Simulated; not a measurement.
## Simulated STM of Au(111)-(√3×√3)R30°-Cs, top site

What would an STM show on Au(111)-(√3×√3)R30°-Cs, top site at several biases?

Calculated with an electronic-structure code; plane-wave DFT, LDA, built-in PAW, in the first sound run; inputs show where later runs differ.

## Step 1: The starting structure

The cell holds 13 atoms: 12 Au and 1 Cs. Cell: a = 4.997 Å, b = 4.997 Å, c = 27.942 Å, α = 90.0°, β = 90.0°, γ = 60.0°. Vacuum lies along c.

## Step 2: Relaxing the slab

The structure is relaxed first, because levels and dipoles at a surface follow the positions of the outer atoms.

input.yaml

```yaml
crystal:
  lattice:
    - [4.9969590753, 0.0, 0.0]
    - [2.4984795376, 4.3274935009, 0.0]
    - [0.0, 0.0, 27.9420221252]
  atoms:
    - { symbol: Au, position: [0.0, 0.0, 0.3042013195] }
    - { symbol: Au, position: [0.33333333, 0.33333333, 0.3042013195] }
    - { symbol: Au, position: [0.66666667, 0.66666667, 0.3042013195] }
    - { symbol: Au, position: [0.0, 0.66666667, 0.3885040621] }
    - { symbol: Au, position: [0.33333333, 0.0, 0.3885040621] }
    - { symbol: Au, position: [0.66666667, 0.33333333, 0.3885040621] }
    - { symbol: Au, position: [0.0, 0.33333333, 0.4728068047] }
    - { symbol: Au, position: [0.33333333, 0.66666667, 0.4728068047] }
    - { symbol: Au, position: [0.66666667, 0.0, 0.4728068047] }
    - { symbol: Au, position: [0.0, 0.0, 0.5571095472] }
    - { symbol: Au, position: [0.33333333, 0.33333333, 0.5571095472] }
    - { symbol: Au, position: [0.66666667, 0.66666667, 0.5571095472] }
    - { symbol: Cs, position: [0.0, 0.0, 0.6957986805] }
kpoints:
  mp_grid: { grid: [7, 7, 1] }
hamiltonian:
  xc: lda
scf:
  occupations: { method: fermi_dirac, width: 0.1 }
  convergence: { dr2_threshold: 1.0e-08 }
efield:
  axis: 3
  dipole_correction: true
  ramp_position: 0.97
  ramp_width: 0.06
relax:
  f_tol: 0.015
  max_steps: 90
  constraints: [{ sites: [0, 1, 2, 3, 4, 5] }]
output:
  write_potential: true
  write_density: true
  volumetric_format: npy
```

Launch:

```sh
dft run input.yaml --threads 4 --pin off --max-ram 12288MiB --backend cpu --events-out ev --progress --plain --runs-dir out
```

Numbers of over 12 decimals in the logs are rounded to 6 here.

What it wrote:

```text
Engine: dft, aarch64-unknown-linux-gnu
Pseudopotentials: kind: paw
Pseudopotential: Au, paw, valence charge 19, recommended cutoff 420 eV (normal), Au.paw
Pseudopotential: Cs, paw, valence charge 9, recommended cutoff 420 eV (normal), Cs.paw
Functional definition: SPW92
  exchange = slater_x
  correlation = pw_c
Crystal: 13 atoms, lattice volume = 604.227 Å³
Basis set: ecut = 420 eV, 11859 PW (Γ)
Bands: 143, of which v1, the nominal top of the filled ones, is band 119 counted from 1 (118 counted from 0)
Symmetry: 6 space group operations
Space group: P31m (ITA 157), of the structure as read, at distance tolerance 8.5e-5 Å
k-points: 8 of 49 (time reversal used)
Non-local potential: Au, projectors of the file, l = 0: 3, l = 1: 2, l = 2: 2, l = 3: 1
Non-local potential: Cs, projectors of the file, l = 0: 3, l = 1: 2, l = 2: 2, l = 3: 2
PAW form: soft (Blöchl's): semilocal exchange-correlation on the pseudo side does not see the compensation charge
PAW frozen core: Au, regenerated for the run's functional, and the local potential with it (the file was generated under x = pbe(κ = 0.804, μ = 0.219515), c = pbe(β = 0.066725))
PAW frozen core: Cs, regenerated for the run's functional, and the local potential with it (the file was generated under x = pbe(κ = 0.804, μ = 0.219515), c = pbe(β = 0.066725))
PAW one-centre angular grid: Au, 590 points (default); XC on 64 Gauss nodes
PAW one-centre angular grid: Cs, 194 points (default); XC on 64 Gauss nodes
Initial density: superposition of atomic densities (neutral atoms: chi_scale 0, normalization atom), corrected by the library's trained network
Initial wavefunctions: pseudopotential atomic-orbital guess
Functional: x = slater, c = lda
SCF iter   1: F=—  HF=-159882.084052 eV  |F-HF|=—  |Δ(HF+E_count)|=         —  Δρ=5.31e-3  dr2=8.47e-1  ethr=1.77e-3  p=0.265 e·Å  D=7.92e-2 V/Å  ΔV_dip=-2.21 eV  dr2_dipole=5.39e-1  V_vac-E_F(+/−)=2.81/5.03 eV  ⟨swp⟩=8.5  Hψ=5053  notcnv=0  defer=35
efield: sawtooth ramp at fractional position 0.9700 (set: `efield.ramp_position`, or a place that a band, a saddle search or an elastic batch's reference lends), width 0.0600; the density the first Hamiltonian is built on has a dipole p = 0.265 e·Å; the dipole correction subtracts the counter field D = 7.92e-2 V/Å, which shifts the + side's vacuum level by -2.21 eV against the − side's; the planar-averaged density in the ramp window peaks in size at 3.0e-5 e/Å³
preconditioner: auto → LDOS  [metal: Δε(μ)=0.075 eV  Ē_g=8.138 eV  σ=0.100 eV  W_gap=0.18  n_scr=122 (ndim 8)  ℏωp=17.9 eV  f_vac=0.555  D(μ)=5.01/eV (n_scr^D=10)  β→1.0]
SCF iter   2: F=—  HF=-159882.064625 eV  |F-HF|=—  |Δ(HF+E_count)|=   1.94e-2  Δρ=4.28e-3  dr2=1.46e-1  ethr=3.57e-4  p=0.372 e·Å  D=1.11e-1 V/Å  ΔV_dip=-3.11 eV  dr2_dipole=1.64e-3  V_vac-E_F(+/−)=2.51/5.63 eV  ⟨swp⟩=2.4  Hψ=1957  notcnv=0  defer=73
SCF iter   3: F=—  HF=-159882.032019 eV  |F-HF|=—  |Δ(HF+E_count)|=   3.26e-2  Δρ=1.50e-3  dr2=2.35e-2  ethr=6.15e-5  p=0.355 e·Å  D=1.06e-1 V/Å  ΔV_dip=-2.97 eV  dr2_dipole=3.43e-3  V_vac-E_F(+/−)=2.51/5.48 eV  ⟨swp⟩=2.8  Hψ=2219  notcnv=0  defer=73
SCF iter   4: F=—  HF=-159882.027185 eV  |F-HF|=—  |Δ(HF+E_count)|=   4.83e-3  Δρ=2.77e-4  dr2=1.48e-3  ethr=9.92e-6  p=0.367 e·Å  D=1.10e-1 V/Å  ΔV_dip=-3.07 eV  dr2_dipole=3.41e-5  V_vac-E_F(+/−)=2.47/5.54 eV  ⟨swp⟩=2.1  Hψ=1584  notcnv=0  defer=73
SCF iter   5: F=—  HF=-159882.027040 eV  |F-HF|=—  |Δ(HF+E_count)|=   1.45e-4  Δρ=1.02e-4  dr2=3.12e-4  ethr=6.26e-7  p=0.371 e·Å  D=1.11e-1 V/Å  ΔV_dip=-3.10 eV  dr2_dipole=7.84e-8  V_vac-E_F(+/−)=2.44/5.55 eV  ⟨swp⟩=2.1  Hψ=1726  notcnv=0  defer=73
SCF iter   6: F=—  HF=-159882.027041 eV  |F-HF|=—  |Δ(HF+E_count)|=   1.24e-6  Δρ=5.12e-5  dr2=5.64e-5  ethr=1.32e-7  p=0.375 e·Å  D=1.12e-1 V/Å  ΔV_dip=-3.14 eV  dr2_dipole=2.94e-6  V_vac-E_F(+/−)=2.42/5.55 eV  ⟨swp⟩=2.1  Hψ=1634  notcnv=0  defer=73
SCF iter   7: F=—  HF=-159882.027061 eV  |F-HF|=—  |Δ(HF+E_count)|=   2.00e-5  Δρ=2.22e-5  dr2=9.97e-6  ethr=2.38e-8  p=0.376 e·Å  D=1.13e-1 V/Å  ΔV_dip=-3.15 eV  dr2_dipole=2.09e-8  V_vac-E_F(+/−)=2.41/5.55 eV  ⟨swp⟩=2.2  Hψ=1684  notcnv=0  defer=73
SCF iter   8: F=—  HF=-159882.027216 eV  |F-HF|=—  |Δ(HF+E_count)|=   1.55e-4  Δρ=9.75e-6  dr2=2.06e-6  ethr=4.21e-9  p=0.377 e·Å  D=1.13e-1 V/Å  ΔV_dip=-3.15 eV  dr2_dipole=3.27e-7  V_vac-E_F(+/−)=2.40/5.55 eV  ⟨swp⟩=2.5  Hψ=1760  notcnv=0  defer=56
SCF iter   9: F=—  HF=-159882.027216 eV  |F-HF|=—  |Δ(HF+E_count)|=   2.87e-7  Δρ=2.51e-6  dr2=2.32e-7  ethr=8.70e-10  p=0.377 e·Å  D=1.13e-1 V/Å  ΔV_dip=-3.15 eV  dr2_dipole=2.30e-8  V_vac-E_F(+/−)=2.40/5.55 eV  ⟨swp⟩=2.5  Hψ=1726  notcnv=0  defer=56
SCF iter  10: F=—  HF=-159882.027216 eV  |F-HF|=—  |Δ(HF+E_count)|=   8.73e-9  Δρ=1.23e-6  dr2=3.52e-8  ethr=9.79e-11  p=0.377 e·Å  D=1.13e-1 V/Å  ΔV_dip=-3.15 eV  dr2_dipole=4.59e-9  V_vac-E_F(+/−)=2.40/5.55 eV  ⟨swp⟩=1.9  Hψ=1543  notcnv=0  defer=56
SCF iter  11: F=-159882.027216 eV  HF=-159882.027216 eV  |F-HF|=2.27e-9  |Δ(HF+E_count)|=   1.75e-9  Δρ=3.65e-7  dr2=3.17e-9  ethr=4.22e-12  p=0.377 e·Å  D=1.13e-1 V/Å  ΔV_dip=-3.15 eV  dr2_dipole=1.22e-9  V_vac-E_F(+/−)=2.40/5.55 eV  ⟨swp⟩=9.6  Hψ=7494  notcnv=0
SCF 1 converged in 11 iterations: F = -159882.027216 eV  dr2 = 3.17e-9
  greatest PAW one-centre occupation: 1.003 electrons in one spin orbital (limit 2), on the Au atom at site 7 (counted from 0), in its partial waves of l = 0
relax step   1: F+E_penalty+E_count = -159882.02721570 eV  Δ(F+E_penalty+E_count) = +0.000e0 eV  max|allowed force component| = 6.713e-1 eV/Å  Δτ_max = 0.0000 Å  (11 SCF iters, accepted)
Initial density: handed on by an earlier stage of this run
Initial wavefunctions: those handed on with the density
iter 1 solved again at ethr=3.55e-5 eV; its pass at ethr=3.10e-3 eV (dr2=8.42e-2 eV) is discarded
SCF iter   1: F=—  HF=-159882.148306 eV  |F-HF|=—  |Δ(HF+E_count)|=         —  Δρ=3.82e-3  dr2=8.26e-2  ethr=3.55e-5  p=0.377 e·Å  D=1.13e-1 V/Å  ΔV_dip=-3.15 eV  dr2_dipole=8.89e-4  V_vac-E_F(+/−)=2.37/5.53 eV  ⟨swp⟩=2.0  Hψ=4636  notcnv=0  defer=75
efield: sawtooth ramp at fractional position 0.9700 (set: `efield.ramp_position`, or a place that a band, a saddle search or an elastic batch's reference lends), width 0.0600; the density the first Hamiltonian is built on has a dipole p = 0.377 e·Å; the dipole correction subtracts the counter field D = 1.13e-1 V/Å, which shifts the + side's vacuum level by -3.15 eV against the − side's; the planar-averaged density in the ramp window peaks in size at 7.2e-6 e/Å³
[...]
relax step   5: F+E_penalty+E_count = -159882.51685051 eV  Δ(F+E_penalty+E_count) = -1.025e-1 eV  max|allowed force component| = 3.581e-1 eV/Å  Δτ_max = 0.1962 Å  (9 SCF iters, accepted)
[...]
relax step   6: F+E_penalty+E_count = -159882.57624900 eV  Δ(F+E_penalty+E_count) = -5.940e-2 eV  max|allowed force component| = 1.078e-1 eV/Å  Δτ_max = 0.2000 Å  (9 SCF iters, accepted)
[...]
relax step   7: F+E_penalty+E_count = -159882.58291971 eV  Δ(F+E_penalty+E_count) = -6.671e-3 eV  max|allowed force component| = 1.981e-2 eV/Å  Δτ_max = 0.0812 Å  (9 SCF iters, accepted)
SCF iter   1: F=—  HF=-159882.582876 eV  |F-HF|=—  |Δ(HF+E_count)|=         —  Δρ=8.98e-5  dr2=3.40e-5  ethr=2.59e-7  p=0.429 e·Å  D=1.29e-1 V/Å  ΔV_dip=-3.59 eV  dr2_dipole=1.35e-6  V_vac-E_F(+/−)=1.97/5.56 eV  ⟨swp⟩=3.0  Hψ=2629  notcnv=0  defer=78
efield: sawtooth ramp at fractional position 0.9700 (set: `efield.ramp_position`, or a place that a band, a saddle search or an elastic batch's reference lends), width 0.0600; the density the first Hamiltonian is built on has a dipole p = 0.429 e·Å; the dipole correction subtracts the counter field D = 1.29e-1 V/Å, which shifts the + side's vacuum level by -3.59 eV against the − side's; the planar-averaged density in the ramp window peaks in size at 1.2e-5 e/Å³
preconditioner: auto → LDOS  [metal: Δε(μ)=0.120 eV  Ē_g=8.328 eV  σ=0.100 eV  W_gap=0.28  n_scr=122 (ndim 8)  ℏωp=17.9 eV  f_vac=0.562  D(μ)=4.90/eV (n_scr^D=10)  β→1.0]
SCF iter   2: F=—  HF=-159882.582890 eV  |F-HF|=—  |Δ(HF+E_count)|=   1.39e-5  Δρ=4.64e-5  dr2=3.19e-5  ethr=1.44e-8  p=0.429 e·Å  D=1.29e-1 V/Å  ΔV_dip=-3.59 eV  dr2_dipole=5.05e-6  V_vac-E_F(+/−)=1.97/5.56 eV  ⟨swp⟩=3.0  Hψ=2408  notcnv=0  defer=78
SCF iter   3: F=—  HF=-159882.582865 eV  |F-HF|=—  |Δ(HF+E_count)|=   2.53e-5  Δρ=1.32e-5  dr2=2.39e-6  ethr=1.35e-8  p=0.429 e·Å  D=1.28e-1 V/Å  ΔV_dip=-3.59 eV  dr2_dipole=3.36e-7  V_vac-E_F(+/−)=1.97/5.56 eV  ⟨swp⟩=2.0  Hψ=1751  notcnv=0  defer=78
SCF iter   4: F=—  HF=-159882.582971 eV  |F-HF|=—  |Δ(HF+E_count)|=   1.07e-4  Δρ=7.00e-6  dr2=1.08e-6  ethr=1.01e-9  p=0.429 e·Å  D=1.28e-1 V/Å  ΔV_dip=-3.59 eV  dr2_dipole=1.79e-7  V_vac-E_F(+/−)=1.97/5.56 eV  ⟨swp⟩=2.9  Hψ=2054  notcnv=0  defer=78
SCF iter   5: F=—  HF=-159882.582971 eV  |F-HF|=—  |Δ(HF+E_count)|=   1.68e-7  Δρ=3.54e-6  dr2=1.55e-7  ethr=4.55e-10  p=0.429 e·Å  D=1.28e-1 V/Å  ΔV_dip=-3.59 eV  dr2_dipole=3.40e-8  V_vac-E_F(+/−)=1.97/5.56 eV  ⟨swp⟩=2.1  Hψ=1603  notcnv=0  defer=78
SCF iter   6: F=—  HF=-159882.582971 eV  |F-HF|=—  |Δ(HF+E_count)|=   3.24e-8  Δρ=1.01e-6  dr2=1.49e-8  ethr=6.55e-11  p=0.429 e·Å  D=1.28e-1 V/Å  ΔV_dip=-3.59 eV  dr2_dipole=1.66e-9  V_vac-E_F(+/−)=1.97/5.56 eV  ⟨swp⟩=2.0  Hψ=1601  notcnv=0  defer=78
SCF iter   7: F=-159882.582971 eV  HF=-159882.582971 eV  |F-HF|=2.33e-10  |Δ(HF+E_count)|=   3.46e-9  Δρ=2.18e-7  dr2=5.75e-10  ethr=4.22e-12  p=0.429 e·Å  D=1.28e-1 V/Å  ΔV_dip=-3.59 eV  dr2_dipole=1.72e-10  V_vac-E_F(+/−)=1.97/5.56 eV  ⟨swp⟩=9.9  Hψ=7620  notcnv=0
SCF 8 converged in 7 iterations: F = -159882.582971 eV  dr2 = 5.75e-10
relax step   8: F+E_penalty+E_count = -159882.58297102 eV  Δ(F+E_penalty+E_count) = -5.131e-5 eV  max|allowed force component| = 1.147e-2 eV/Å  Δτ_max = 0.0058 Å  (7 SCF iters, accepted)
NSCF: frozen V_eff on 8 k-points
the band table was solved once a step of the walk had ended and its energy, with any forces and stress, was formed, with the checks that follow a solve (5392 applications of the Hamiltonian). They found nothing against the state; the energy, forces and stress were not computed again (output.eigenvalues in the input reference)
WARN: The output density's exchange-correlation potential varies sharply where the density is thin. Do not read a vacuum level from v_tot or v_xc, or from such a field of the output density. On a cell that repeats whose density bears no net charge and no dipole along the vacuum's axis use v_es (v_loc + v_h of the components); under efield.dipole_correction with no amplitude use v_es + v_field, which holds any externa [...]
SCF converged after 7 iterations
Free energy (F): -159882.582971 eV
Harris-Foulkes:  -159882.582971 eV  (|F-HF|=2.33e-10)
Internal energy: -159882.427087 eV  (E = F + TS)
E sigma→0 (E₀):  -159882.505029 eV
Entropy (-TS):   -0.155884 eV (-11.991 meV/atom)
Fermi energy:    5.315808 eV
Dipole field:    D = 0.128450 V/Å  (p = 0.428916 e·Å, saw-weighted, corrected)
Work function:   Φ+ = 1.9746 eV   Φ− = 5.5638 eV
Levels:          The Fermi level and band energies are counted from a zero that moves with the ramp; work functions are not
--- Per-component energies (eV) ---
  E_band       = -6003.988686
  E_kinetic    = 7399.340007
  E_local      = -481004.431196  (includes V_loc(G=0)·N_el)
  E_nonlocal   = 1008.944442
  E_hartree    = 237195.136148
  E_xc         = -2888.635584
  E_vxc        = -3420.611923  (∫ρ·V_xc dr)
  E_paw        = -117984.751625  (= ΣΔE_a)
  E_vpaw       = -4429.985408  (= ΣTr[D̂ρ^β])
  E_aug_tail   = 0.015967  (compensation charges beyond the density's cutoff)
  E_efield     = 0.027547  (sawtooth field / dipole correction)
  E_vefield    = 52.456640  (∫n·V_field dr)
  E_ewald      = 196385.384037
  E_core_change = 6.543168  (= ΣΔE_core)
  E_smearing   = -0.155884  (= −TS)
  E_closure    = 0.000000  (closes the sum)
  Σ components = -159882.582971   (vs F -159882.582971, Δ=0.00e0)
--- Forces (eV/Å), atoms counted from 1 ---
  atom   1  Au     0.00000000     0.00000000     0.17568186
  atom   2  Au     0.00000000    -0.00000000     0.15146376
  atom   3  Au     0.00000000    -0.00000000     0.15146376
  atom   4  Au     0.01386748     0.02401918    -0.15876744
  atom   5  Au    -0.02773496    -0.00000000    -0.15876744
  atom   6  Au     0.01386748    -0.02401918    -0.15876744
  atom   7  Au     0.00053401     0.00092493     0.00046314
  atom   8  Au     0.00053401    -0.00092493     0.00046314
  atom   9  Au    -0.00106802    -0.00000000     0.00046314
  atom  10  Au    -0.00000000     0.00000000     0.01146737
  atom  11  Au    -0.00000000     0.00000000    -0.00426472
  atom  12  Au    -0.00000000     0.00000000    -0.00426472
  atom  13  Cs     0.00000000    -0.00000000    -0.00646368
  max |Σ_I F_I| component: 1.71e-4 eV/Å
--- Band table (eV; the first three rows and the last of 8) ---
  k-point 0: bands = [... 115 lower, 3.5057, 4.8451, 5.6327, 6.6698, 7.4744, 7.9726, 7.9726, 7.9808, ... 20 higher]
  k-point 1: bands = [... 115 lower, 4.0547, 5.2538, 5.9168, 6.3835, 6.8830, 7.1605, 7.3114, 7.3849, ... 20 higher]
  k-point 2: bands = [... 115 lower, 4.7967, 4.8835, 5.2754, 5.8322, 6.3472, 6.4285, 6.7365, 6.7617, ... 20 higher]
  k-point 7: bands = [... 115 lower, 3.4700, 3.5829, 3.5909, 4.0788, 4.7873, 4.9104, 6.1194, 6.8108, ... 20 higher]
--- Relaxed structure (8 steps of the walk, 8 accepted, 0 SCFs on fresh bases) ---
  F+E_penalty+E_count = -159882.58297102 eV   max|allowed force component| = 1.147e-2 eV/Å
  atoms:
    - { symbol: Au, position: [0.0, 0.0, 0.3042013195] }
    - { symbol: Au, position: [0.333333, 0.333333, 0.3042013195] }
    - { symbol: Au, position: [0.666667, 0.666667, 0.3042013195] }
    - { symbol: Au, position: [-5.551115123125783e-17, 0.666667, 0.388504] }
    - { symbol: Au, position: [0.333333, 0.0, 0.388504] }
    - { symbol: Au, position: [0.66666667, 0.333333, 0.388504] }
    - { symbol: Au, position: [2.7755575615628914e-17, 0.340450, 0.470779] }
    - { symbol: Au, position: [0.340450, 0.659550, 0.470779] }
    - { symbol: Au, position: [0.659550, -2.1106082500637771e-19, 0.470779] }
    - { symbol: Au, position: [5.3630535529777136e-18, -1.8712512268459496e-18, 0.549278] }
    - { symbol: Au, position: [0.333333, 0.333333, 0.558443] }
    - { symbol: Au, position: [0.666667, 0.666667, 0.558443] }
    - { symbol: Cs, position: [2.5714179567057773e-17, -8.972069658987029e-18, 0.658251] }
```

Wall time 2.3 min (4 threads of Arm Neoverse V2, shared host); peak memory 1.9 GiB.

Step by step:

```tsv
step	energy less that of the first step (eV)	largest force component (eV/Å)
1	0.0000	0.6713
2	-0.0942	0.6947
3	-0.2475	0.6884
4	-0.3871	0.5869
5	-0.4896	0.3581
6	-0.5490	0.1078
7	-0.5557	0.0198
8	-0.5558	0.0115
```

The run keeps the 6 symmetry operations that it works with, so distortions that break them were not tested.

The atoms that moved most (Å):

```tsv
atom	dx	dy	dz	length
Cs13	0.000	0.000	-1.049	1.049
Au10	0.000	0.000	-0.219	0.219
Au7	0.018	0.031	-0.057	0.067
Au8	0.018	-0.031	-0.057	0.067
Au9	-0.036	0.000	-0.057	0.067
Au11	0.000	0.000	0.037	0.037
Au12	0.000	0.000	0.037	0.037
```

This step gave:

| Quantity | Value |
| --- | --- |
| energy at zero smearing | -159882.5050 eV |
| work function, upper face | 1.975 eV |
| work function, lower face | 5.564 eV |
| dipole along the normal | 0.4289 e·Å |
| step between the vacuum levels | -3.589 eV |

The relaxation took 8 steps and lowered the energy by 0.56 eV; the largest force on the free atoms ends at 0.011 eV/Å.

The work function of the upper face is 1.97 eV.

(Continued in part 2 of 3.)

[Logs are printed without paths, hosts, clocks, repeated set-up lines and the standing remarks that a program may print on its own settings, such as how far it seeks lower states.]

[Hosts, paths, dates, database ids (printed as entryN), source tags and the programs' standing remarks are cut or masked in the printed files.]
